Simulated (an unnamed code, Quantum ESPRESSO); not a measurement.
# honeycomb GeSe, layer by layer, part 6 of 7

Wanted: polarisability and band edges of honeycomb GeSe, layer by layer.

Quantum ESPRESSO 7.5; plane-wave DFT, PBE, SG15 norm-conserving pseudopotentials; geometry by the unnamed code with PAW datasets.

So far. Step 13 (Potential by pp.x, 2 layers): The slope in the vacuum is 0.100 eV/Å for an applied 0.10 V/Å, as it should be. Step 14 (Bands along a path, 2 layers: no field): Along this path the valence top lies between K and Γ and the conduction bottom between Γ and M.

### Step 16. Relaxation with the unnamed code, 3 layers

Level of this step: plane-wave DFT, PBE-D3(BJ), unnamed-code PAW (unnamed code).

System of this step: honeycomb GeSe, 3 layers, AA' stacking. The cell holds 6 atoms: 3 Se and 3 Ge. Cell: a = 3.670 Å, b = 3.670 Å, c = 27.950 Å, α = 90.0°, β = 90.0°, γ = 120.0°. It derives from GeSe. Vacuum lies along c.

The input, input.yaml:

```yaml
crystal:
  lattice:
    - [3.67, 0.0, 0.0]
    - [-1.835, 3.1783132319, 0.0]
    - [0.0, 0.0, 27.95]
  atoms:
    - { symbol: Se, position: [0.6666666667, 0.3333333333, 0.3041144902] }
    - { symbol: Ge, position: [0.3333333333, 0.6666666667, 0.3559928444] }
    - { symbol: Se, position: [0.3333333333, 0.6666666667, 0.4740608229] }
    - { symbol: Ge, position: [0.6666666667, 0.3333333333, 0.5259391771] }
    - { symbol: Se, position: [0.6666666667, 0.3333333333, 0.6440071556] }
    - { symbol: Ge, position: [0.3333333333, 0.6666666667, 0.6958855098] }
kpoints:
  mp_grid: { grid: [12, 12, 1] }
hamiltonian:
  xc: pbe
  dispersion: d3bj
scf:
  occupations: { method: fermi_dirac, width: 0.05 }
  convergence: { dr2_threshold: 1.0e-08 }
efield:
  axis: 3
  dipole_correction: true
  ramp_position: 0.97
  ramp_width: 0.04
relax:
  f_tol: 0.01
  cell: { fix: [c, alpha, beta] }
output:
  write_potential: true
  write_density: true
  volumetric_format: npy
```

Launch:

```bash
dft run input.yaml --threads 4 --pin off --max-ram 16384MiB --backend cpu --events-out ev --progress --plain --runs-dir out
```

Numbers of over 12 decimals in the logs are rounded to 6 here.

Log:

```text
[...]
Crystal: 6 atoms, lattice volume = 326.020 Å³
Basis set: ecut = 420 eV, 6357 PW (Γ), exchange–correlation on 50×50×384 points (8 copies of the dense FFT grid, shifted against one another)
Bands: 54, of which v1, the nominal top of the filled ones, is band 45 counted from 1 (44 counted from 0)
Symmetry: 6 space group operations
[...]
k-points: 19 of 144 (time reversal used)
[...]
SCF iter   1: F=—  HF=-29294.627296 eV  |F-HF|=—  |Δ(HF+E_count)|=         —  Δρ=2.12e-3  dr2=1.65e-1  ethr=1.77e-3  p=0.166 e·Å  D=9.21e-2 V/Å  ΔV_dip=-2.58 eV  dr2_dipole=1.34e-1  V_vac-E_F(+/−)=3.21/5.79 eV  ⟨swp⟩=7.1  Hψ=3971  notcnv=0  defer=8
[...]
SCF iter  10: F=-29294.610416 eV  HF=-29294.610416 eV  |F-HF|=1.16e-10  |Δ(HF+E_count)|=   3.98e-8  Δρ=4.94e-7  dr2=2.06e-9  ethr=1.11e-11  p=0.098 e·Å  D=5.46e-2 V/Å  ΔV_dip=-1.53 eV  dr2_dipole=1.03e-9  V_vac-E_F(+/−)=3.65/5.18 eV  ⟨swp⟩=8.0  Hψ=5501  notcnv=0
SCF 1 converged in 10 iterations: F = -29294.610416 eV  dr2 = 2.06e-9
[...]
relax step   1: F+E_penalty+E_count = -29294.61041630 eV  Δ(F+E_penalty+E_count) = +0.000e0 eV  max|allowed force component| = 3.576e-1 eV/Å  Δτ_max = 0.0000 Å  P = +0.109 GPa  Ω = 326.020 Å³  fix = [c, alpha, beta]  reactions: c +0.918 GPa  (10 SCF iters, accepted)
Crystal: 6 atoms, lattice volume = 325.902 Å³
Basis set: ecut = 420 eV, 6333 PW (Γ), exchange–correlation on 50×50×384 points (8 copies of the dense FFT grid, shifted against one another)
[...]
SCF iter  10: F=-29294.677680 eV  HF=-29294.677680 eV  |F-HF|=1.37e-8  |Δ(HF+E_count)|=   1.39e-7  Δρ=1.19e-6  dr2=5.94e-9  ethr=1.11e-11  p=0.090 e·Å  D=5.00e-2 V/Å  ΔV_dip=-1.40 eV  dr2_dipole=7.63e-12  V_vac-E_F(+/−)=3.75/5.15 eV  ⟨swp⟩=7.0  Hψ=6414  notcnv=0
SCF 2 converged in 10 iterations: F = -29294.677680 eV  dr2 = 5.94e-9
relax step   2: F+E_penalty+E_count = -29294.67767970 eV  Δ(F+E_penalty+E_count) = -6.726e-2 eV  max|allowed force component| = 3.095e-1 eV/Å  Δτ_max = 0.1947 Å  P = +0.247 GPa  Ω = 325.902 Å³  energy of the carried Pulay correction = +6.145e-6 eV  fix = [c, alpha, beta]  reactions: c +1.011 GPa  (10 SCF iters, accepted)
Crystal: 6 atoms, lattice volume = 324.379 Å³
Basis set: ecut = 420 eV, 6309 PW (Γ), exchange–correlation on 50×50×384 points (8 copies of the dense FFT grid, shifted against one another)
[...]
SCF iter  10: F=-29294.709361 eV  HF=-29294.709361 eV  |F-HF|=2.99e-9  |Δ(HF+E_count)|=   3.82e-8  Δρ=5.52e-7  dr2=1.23e-9  ethr=1.11e-11  p=0.090 e·Å  D=5.01e-2 V/Å  ΔV_dip=-1.40 eV  dr2_dipole=1.29e-11  V_vac-E_F(+/−)=3.80/5.20 eV  ⟨swp⟩=8.2  Hψ=5700  notcnv=0
SCF 3 converged in 10 iterations: F = -29294.709361 eV  dr2 = 1.23e-9
relax step   3: F+E_penalty+E_count = -29294.70936073 eV  Δ(F+E_penalty+E_count) = -3.168e-2 eV  max|allowed force component| = 1.470e-1 eV/Å  Δτ_max = 0.1317 Å  P = +0.018 GPa  Ω = 324.379 Å³  energy of the carried Pulay correction = +8.574e-5 eV  fix = [c, alpha, beta]  reactions: c +0.517 GPa  (10 SCF iters, accepted)
[...]
relax step   4: F+E_penalty+E_count = -29294.72734600 eV  Δ(F+E_penalty+E_count) = -1.799e-2 eV  max|allowed force component| = 1.968e-2 eV/Å  Δτ_max = 0.1347 Å  P = -0.062 GPa  Ω = 320.813 Å³  energy of the carried Pulay correction = +2.736e-4 eV  fix = [c, alpha, beta]  reactions: c +0.097 GPa  (10 SCF iters, accepted)
[...]
relax step   5: F+E_penalty+E_count = -29294.72984771 eV  Δ(F+E_penalty+E_count) = -2.502e-3 eV  max|allowed force component| = 1.631e-2 eV/Å  Δτ_max = 0.0504 Å  P = -0.020 GPa  Ω = 319.159 Å³  energy of the carried Pulay correction = +3.614e-4 eV  fix = [c, alpha, beta]  reactions: c +0.022 GPa  (8 SCF iters, accepted)
[...]
relax step   6: F+E_penalty+E_count = -29294.73027273 eV  Δ(F+E_penalty+E_count) = -4.250e-4 eV  max|allowed force component| = 6.542e-3 eV/Å  Δτ_max = 0.0286 Å  P = +0.011 GPa  Ω = 318.376 Å³  energy of the carried Pulay correction = +4.031e-4 eV  fix = [c, alpha, beta]  reactions: c +0.002 GPa  (8 SCF iters, accepted)
[...]
SCF iter   3: F=-29294.729882 eV  HF=-29294.729882 eV  |F-HF|=4.55e-10  |Δ(HF+E_count)|=   4.18e-8  Δρ=2.13e-6  dr2=6.97e-9  ethr=1.11e-11  p=0.081 e·Å  D=4.63e-2 V/Å  ΔV_dip=-1.29 eV  dr2_dipole=1.10e-9  V_vac-E_F(+/−)=3.92/5.21 eV  ⟨swp⟩=8.4  Hψ=6284  notcnv=0
SCF 7 converged in 3 iterations: F = -29294.729882 eV  dr2 = 6.97e-9
relax step   7: F+E_penalty+E_count = -29294.72988182 eV  Δ(F+E_penalty+E_count) = +3.909e-4 eV  max|allowed force component| = 6.472e-3 eV/Å  Δτ_max = 0.0000 Å  P = +0.011 GPa  Ω = 318.376 Å³  fix = [c, alpha, beta]  reactions: c +0.002 GPa  stress off target by 1.57e-2 GPa on what of the cell is left free  SCF on the basis re-selected at this cell (its energy is not comparable with the rows above)  (3 SCF iters)
[...]
SCF converged after 3 iterations
Free energy (F): -29294.729882 eV
[...]
Internal energy: -29294.729876 eV  (E = F + TS)
E sigma→0 (E₀):  -29294.729879 eV
Entropy (-TS):   -0.000006 eV (-0.001 meV/atom)
Fermi energy:    1.337208 eV
Dipole field:    D = 0.046356 V/Å  (p = 0.081561 e·Å, saw-weighted, corrected)
Work function:   Φ+ = 3.9198 eV   Φ− = 5.2154 eV
[...]
--- Forces (eV/Å), atoms counted from 1 ---
  atom   1  Se     0.00000000    -0.00000000    -0.00153014
  atom   2  Ge    -0.00000000    -0.00000000    -0.00086601
  atom   3  Se    -0.00000000     0.00000000     0.00189961
  atom   4  Ge     0.00000000     0.00000000    -0.00195205
  atom   5  Se     0.00000000    -0.00000000     0.00647551
  atom   6  Ge     0.00000000    -0.00000000    -0.00400589
  max |Σ_I F_I| component: 2.10e-5 eV/Å
--- Stress (GPa, compression-positive) ---
        0.015702       0.000000       0.000000
        0.000000       0.015702       0.000000
        0.000000       0.000000       0.002435
  P = ⅓ Tr σ = 0.0113 GPa (0.113 kbar)
--- Band table (eV; the first three rows and the last of 19) ---
  k-point 0: bands = [... 41 lower, 0.0788, 0.5295, 0.5295, 0.6344, 2.2832, 2.9447, 3.4338, 4.3750, ... 5 higher]
  k-point 1: bands = [... 41 lower, -0.0601, -0.0475, 0.3903, 0.7402, 2.7334, 3.3361, 3.8011, 4.1895, ... 5 higher]
  k-point 2: bands = [... 41 lower, -0.3947, -0.0186, 0.0552, 0.7766, 2.7083, 3.2082, 3.6800, 4.2711, ... 5 higher]
  k-point 18: bands = [... 41 lower, -1.5754, -1.2999, -0.8324, -0.3771, 2.0243, 2.5300, 3.0756, 4.0909, ... 5 higher]
--- Relaxed structure (6 steps of the walk, 6 accepted, 1 SCFs on fresh bases) ---
[...]
cell:  # Å, volume = 318.3763 Å³
    - [3.626721, -3.203271562171027e-18, 0]
    - [-1.813361, 3.140833, 0]
    - [0, 0, 27.95]
  atoms:
    - { symbol: Se, position: [0.666667, 0.333333, 0.286209] }
    - { symbol: Ge, position: [0.333333, 0.666667, 0.338263] }
    - { symbol: Se, position: [0.333333, 0.666667, 0.473934] }
    - { symbol: Ge, position: [0.666667, 0.333333, 0.526052] }
    - { symbol: Se, position: [0.666667, 0.333333, 0.661688] }
    - { symbol: Ge, position: [0.333333, 0.666667, 0.713854] }
```

Elapsed: 54 s, on 4 threads of Arm Neoverse V1, shared host; peak memory 0.81 GiB; 3.5 min of CPU time.

The steps of the relaxation:

```
step  energy less that of the first step (eV)  largest force component (eV/Å)  pressure (GPa)  volume (Å³)
   1                                   0.0000                          0.3576            0.11       326.02
   2                                  -0.0673                          0.3095            0.25       325.90
   3                                  -0.0989                          0.1470            0.02       324.38
   4                                  -0.1169                          0.0197           -0.06       320.81
   5                                  -0.1194                          0.0163           -0.02       319.16
   6                                  -0.1199                          0.0065            0.01       318.38
  7*                                  -0.1195                          0.0065            0.01       318.38
```

Relaxation steps marked * repeat the geometry before them on a plane-wave basis chosen anew for their cell, so energy and pressure can jump there.

```
cell as run  before  after  change
      a (Å)   3.670  3.627  -1.2 %
      b (Å)   3.670  3.627  -1.2 %
```

The atoms that moved most (Å, along periodic axes as changes of fractional coordinates times the final cell, across vacuum about the mean position):

```
atom     dx     dy      dz  length
 Ge6  0.000  0.000   0.502   0.502
 Se1  0.000  0.000  -0.500   0.500
 Ge2  0.000  0.000  -0.496   0.496
 Se5  0.000  0.000   0.494   0.494
```

Final coordinates:

```cif
data_structure
_symmetry_space_group_name_H-M 'P 1'
_symmetry_Int_Tables_number 1
_cell_length_a 3.6267
_cell_length_b 3.6267
_cell_length_c 27.9500
_cell_angle_alpha 90.000
_cell_angle_beta 90.000
_cell_angle_gamma 120.000
_cell_volume 318.38
loop_
_atom_site_label
_atom_site_type_symbol
_atom_site_fract_x
_atom_site_fract_y
_atom_site_fract_z
_atom_site_occupancy
Se1 Se 0.66667 0.33333 0.28621 1
Ge2 Ge 0.33333 0.66667 0.33826 1
Se3 Se 0.33333 0.66667 0.47393 1
Ge4 Ge 0.66667 0.33333 0.52605 1
Se5 Se 0.66667 0.33333 0.66169 1
Ge6 Ge 0.33333 0.66667 0.71385 1
```

This step gave:

| Item | Value |
| --- | --- |
| free energy | -29294.7299 eV |
| Fermi energy | 1.337 eV |
| gap by band count | 1.046 eV |
| dipole along the normal | 0.08156 e·Å |
| vacuum level at the upper face over a Fermi level inside the gap | 3.920 eV |
| vacuum level at the lower face over a Fermi level inside the gap | 5.215 eV |

### Step 17. Ground state, 3 layers: no field

Level of this step: plane-wave DFT, PBE, SG15 norm-conserving pseudopotentials (Quantum ESPRESSO 7.5).

The input, n3.f0.in:

```
&control
  prefix = 'n3.f0'
  outdir = './out'
  pseudo_dir = './pseudo'
  calculation = 'scf'
  tprnfor = .true.
  tefield = .true.
  dipfield = .true.
/
&system
  ibrav = 0
  nat = 6
  ntyp = 2
  ecutwfc = 60
  ecutrho = 240
  occupations = 'smearing'
  smearing = 'fd'
  degauss = 0.004
  edir = 3
  emaxpos = 0.97
  eopreg = 0.04
  eamp = 0.0
  nbnd = 34
/
&electrons
  conv_thr = 1e-09
  mixing_beta = 0.4
  electron_maxstep = 120
  mixing_mode = 'plain'
/
ATOMIC_SPECIES
  Se  78.9710  Se_ONCV_PBE-1.2.upf
  Ge  72.6300  Ge_ONCV_PBE-1.2.upf
CELL_PARAMETERS angstrom
  3.62672124216513 -0.00000000000000 0.00000000000000
  -1.81336062108257 3.14083272815966 0.00000000000000
  0.00000000000000 0.00000000000000 27.95000000000000
ATOMIC_POSITIONS crystal
  Se  0.666666666667 0.333333333333 0.286209145173
  Ge  0.333333333333 0.666666666667 0.338263280411
  Se  0.333333333333 0.666666666667 0.473933722799
  Ge  0.666666666667 0.333333333333 0.526052094612
  Se  0.666666666667 0.333333333333 0.661687971111
  Ge  0.333333333333 0.666666666667 0.713853785895
K_POINTS automatic
  12 12 1 0 0 0
```

Launch:

```bash
OMP_NUM_THREADS=1 mpirun -n 4 pw.x -nk 4 -in n3.f0.in > n3.f0.out
```

Log:

```text
[banner, memory and clock lines left out]
Program PWSCF v.7.5 starts
[...]
number of electrons       =        60.00
     number of Kohn-Sham states=           34
     kinetic-energy cutoff     =      60.0000  Ry
     charge density cutoff     =     240.0000  Ry
[...]
number of k points=    74  Fermi-Dirac smearing, width (Ry)=  0.0040
[...]
Dense  grid:   134721 G-vectors     FFT dimensions: (  36,  36, 270)
[...]
negative rho (up, down):  2.461E-04 0.000E+00
[...]
Starting wfcs are random
[...]
negative rho (up, down):  2.424E-05 0.000E+00
[...]
estimated scf accuracy    <       0.17796523 Ry
[...]
negative rho (up, down):  1.916E-05 0.000E+00
[...]
estimated scf accuracy    <      31.15132337 Ry
[...]
negative rho (up, down):  1.143E-05 0.000E+00
[...]
estimated scf accuracy    <       0.04602818 Ry
[...]
negative rho (up, down):  6.214E-06 0.000E+00
[...]
estimated scf accuracy    <       0.04075969 Ry
[...]
negative rho (up, down):  1.432E-06 0.000E+00
[...]
estimated scf accuracy    <       0.01746085 Ry
[...]
negative rho (up, down):  3.194E-07 0.000E+00
[...]
estimated scf accuracy    <       0.00939251 Ry
[...]
estimated scf accuracy    <       0.00666459 Ry
[...]
estimated scf accuracy    <       0.00556951 Ry
[...]
estimated scf accuracy    <       0.00470991 Ry
[...]
estimated scf accuracy    <       0.00408336 Ry
[...]
negative rho (up, down):  1.875E-07 0.000E+00
[...]
estimated scf accuracy    <       0.00292498 Ry
[...]
estimated scf accuracy    <       0.00003245 Ry
[...]
estimated scf accuracy    <       0.00002671 Ry
[...]
estimated scf accuracy    <       0.00000037 Ry
[...]
estimated scf accuracy    <       0.00000011 Ry
[...]
estimated scf accuracy    <       0.00000001 Ry
[...]
estimated scf accuracy    <       0.00000001 Ry
[...]
Total length         50.7051 bohr
[...]
estimated scf accuracy    <          1.1E-09 Ry
[...]
Computed dipole along edir(3) :
        Dipole                0.1513 Ry au,          0.3845 Debye
        Dipole field          0.0009 Ry au,
        Potential amp.       -0.0897 Ry
        Total length         50.7051 bohr
[...]
the Fermi energy is     1.3369 ev
!    total energy              =    -481.52734975 Ry
     estimated scf accuracy    <          1.5E-10 Ry
     smearing contrib. (-TS)   =      -0.00000111 Ry
     internal energy E=F+TS    =    -481.52734864 Ry
[...]
one-electron contribution =   -2364.28854174 Ry
     hartree contribution      =    1192.89748288 Ry
     xc contribution           =     -64.44678785 Ry
     ewald contribution        =     754.31036420 Ry
     electric field correction =       0.00013387 Ry
     convergence has been achieved in  19 iterations
[...]
Total force =     0.005203     Total SCF correction =     0.000059
[...]
```

Read from the output:

```
free energy                          : -6551.5134 eV
dipole along the normal              : 0.08005 e·Å
valence top, on the run's zero       : 0.7800 eV
conduction bottom, on the run's zero : 1.824 eV
gap by band count                    : 1.044 eV
```

### Step 18. Potential by pp.x, 3 layers

The input, n3.f0.pot.in:

```
&inputpp
  prefix = 'n3.f0'
  outdir = './out'
  filplot = 'n3.f0.pot.dat'
  plot_num = 11
/
```

Launch:

```bash
OMP_NUM_THREADS=1 mpirun -n 4 pp.x -in n3.f0.pot.in > n3.f0.pot.out
```

This step gave:

* slope of the potential above: 1.79e-4 eV/Å
* upper vacuum line continued to the top atoms, over the valence top: 4.486 eV
* slope of the potential below: -5.75e-5 eV/Å
* lower vacuum line continued to the bottom atoms, over the valence top: 5.758 eV
* vacuum level at the upper face over the valence top of the mesh: 4.487 eV
* vacuum level at the lower face over the valence top of the mesh: 5.758 eV

### Step 19. Ground state, 3 layers: field 0.1 V/Å

n3.f1.in, as its differences from the input of step 17:

```diff
@@ -1,3 +1,3 @@
 &control
-  prefix = 'n3.f0'
+  prefix = 'n3.f1'
   outdir = './out'
@@ -21,3 +21,3 @@
   eopreg = 0.04
-  eamp = 0.0
+  eamp = 0.00194469
   nbnd = 34
@@ -29,2 +29,3 @@
   mixing_mode = 'plain'
+  startingpot = 'file'
 /
```

Launch:

```bash
cp -r out/n3.f0.save out/n3.f1.save
OMP_NUM_THREADS=1 mpirun -n 4 pw.x -nk 4 -in n3.f1.in > n3.f1.out
```

Log:

```text
[banner, memory and clock lines left out]
Program PWSCF v.7.5 starts
[...]
number of electrons       =        60.00
     number of Kohn-Sham states=           34
     kinetic-energy cutoff     =      60.0000  Ry
     charge density cutoff     =     240.0000  Ry
[...]
number of k points=    74  Fermi-Dirac smearing, width (Ry)=  0.0040
[...]
Dense  grid:   134721 G-vectors     FFT dimensions: (  36,  36, 270)
     The initial density is read from file :
[...]
Starting wfcs are random
[...]
estimated scf accuracy    <       0.01602137 Ry
[...]
estimated scf accuracy    <       0.66082792 Ry
[...]
estimated scf accuracy    <       0.00402560 Ry
[...]
estimated scf accuracy    <       0.00203323 Ry
[...]
estimated scf accuracy    <       0.00154245 Ry
[...]
estimated scf accuracy    <       0.00076991 Ry
[...]
estimated scf accuracy    <       0.00053510 Ry
[...]
estimated scf accuracy    <       0.00038646 Ry
[...]
estimated scf accuracy    <       0.00016099 Ry
[...]
estimated scf accuracy    <       0.00005671 Ry
[...]
estimated scf accuracy    <       0.00000104 Ry
[...]
estimated scf accuracy    <       0.00000026 Ry
[...]
estimated scf accuracy    <          9.2E-09 Ry
[...]
estimated scf accuracy    <       0.00000002 Ry
[...]
Computed dipole along edir(3) :
        Dipole                0.2983 Ry au,          0.7581 Debye
        Dipole field          0.0017 Ry au,
        E field amplitude [Ha a.u.]:  1.9447E-03
        Potential amp.        0.0203 Ry
        Total length         50.7051 bohr
[...]
the Fermi energy is     1.3706 ev
!    total energy              =    -481.52822434 Ry
     estimated scf accuracy    <          6.7E-10 Ry
     smearing contrib. (-TS)   =      -0.00000035 Ry
     internal energy E=F+TS    =    -481.52822399 Ry
[...]
one-electron contribution =   -2364.24234149 Ry
     hartree contribution      =    1192.85341688 Ry
     xc contribution           =     -64.44902384 Ry
     ewald contribution        =     754.31036420 Ry
     electric field correction =      -0.00063974 Ry
     convergence has been achieved in  15 iterations
[...]
Total force =     0.004917     Total SCF correction =     0.000142
[...]
```

Read from the output:

| Quantity | Value |
| --- | --- |
| free energy | -6551.5253 eV |
| Fermi energy | 1.371 eV |
| dipole along the normal | 0.1578 e·Å |
| valence top, on the run's zero | 0.7480 eV |
| conduction bottom, on the run's zero | 1.925 eV |
| gap by band count | 1.177 eV |

### Step 20. Electrostatic potential, 3 layers

The input, n3.f1.pot.in:

```
&inputpp
  prefix = 'n3.f1'
  outdir = './out'
  filplot = 'n3.f1.pot.dat'
  plot_num = 11
/
```

Launch:

```bash
OMP_NUM_THREADS=1 mpirun -n 4 pp.x -in n3.f1.pot.in > n3.f1.pot.out
```

Numbers from this step:

- slope of the potential above: 0.1001 eV/Å
- upper vacuum line continued to the top atoms, over the valence top: 4.508 eV
- slope of the potential below: 0.09993 eV/Å
- lower vacuum line continued to the bottom atoms, over the valence top: 5.821 eV

The slope in the vacuum is 0.100 eV/Å for an applied 0.10 V/Å, as it should be.

(Part 6 of 7 ends here.)

[Logs are printed without paths, hosts, clocks, repeated set-up lines and the standing remarks that a program may print on its own settings, such as how far it seeks lower states.]

[Hosts, paths, dates, database ids (printed as entryN), source tags and the programs' standing remarks are cut or masked in the printed files.]

[Maps of the electrostatic potential energy from the unnamed code leave out the sawtooth potential of an applied field or a dipole correction, so their vacuum need not be flat; planar profiles and work functions include it.]
